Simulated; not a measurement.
# Calculated records

**Simulated STM of Pt(111)-c(4x2)-In surface alloy**

The cell holds 16 atoms: 15 Pt and 1 In. Its edges and angles: a = 5.544 Å, b = 4.801 Å, c = 24.186 Å, α = 90.0°, β = 90.0°, γ = 90.0°. Vacuum lies along c.

| Property | Result |
| --- | --- |
| method | plane-wave DFT, PBEsol, built-in PAW; Tersoff-Hamann images (and 1 further level or step) |
| program | unnamed code |
| settings of one run | cutoff 420 eV, 12×12×1 k-mesh, Fermi-Dirac occupations, smearing width 0.05 eV, surface Pt(111)-c(4x2)-In surface alloy, biases (-0.05, -0.4, -1.2, 0.05, 0.4, 1.2) V, heights (2.5, 4) Å |
| cost | 4 runs, 23 min in all on 4 threads of Arm Neoverse N1, shared host (the runs of this entry) |
| notes | The program’s warnings: xc potential rough in thin density. Windows of 0.1 eV or less hold few states of the mesh, so their images are sensitive to sampling. The in-plane cell was held at the value typed in, not relaxed. Spin-orbit coupling is left out, which matters for the bands of elements this heavy. |
| work function | 5.13 eV |
| filled states, sample bias -0.05 V, setpoint the mean density at 2.5 Å | corrugation 0.38 Å, highest over In |
| filled states, sample bias -0.05 V, setpoint the mean density at 4 Å | corrugation 0.18 Å, highest over In |
| filled states, sample bias -0.4 V, setpoint the mean density at 2.5 Å | corrugation 0.30 Å, highest over Pt |
| filled states, sample bias -0.4 V, setpoint the mean density at 4 Å | corrugation 0.14 Å, highest over In |
| filled states, sample bias -1.2 V, setpoint the mean density at 2.5 Å | corrugation 0.20 Å, highest over Pt |
| filled states, sample bias -1.2 V, setpoint the mean density at 4 Å | corrugation 0.078 Å, highest over Pt |
| empty states, sample bias +0.05 V, setpoint the mean density at 2.5 Å | corrugation 0.55 Å, highest over In |
| empty states, sample bias +0.05 V, setpoint the mean density at 4 Å | corrugation 0.30 Å, highest over In |
| empty states, sample bias +0.4 V, setpoint the mean density at 2.5 Å | corrugation 0.37 Å, highest over In |
| empty states, sample bias +0.4 V, setpoint the mean density at 4 Å | corrugation 0.15 Å, highest over In |
| empty states, sample bias +1.2 V, setpoint the mean density at 2.5 Å | corrugation 0.42 Å, highest over In |
| empty states, sample bias +1.2 V, setpoint the mean density at 4 Å | corrugation 0.18 Å, highest over In |

The bright spots lie over In or, by bias and height, over Pt in the filled states and over In in the empty states, with corrugations from 0.078 to 0.55 Å. Between 3 and 5 Å the density falls as exp(−2κz) with κ from 1.15 to 1.28 Å⁻¹, so the current drops by a factor of 10 to 13 per ångström.

[Hosts, paths, dates, database ids (printed as entryN), source tags and the programs' standing remarks are cut or masked in the printed files.]
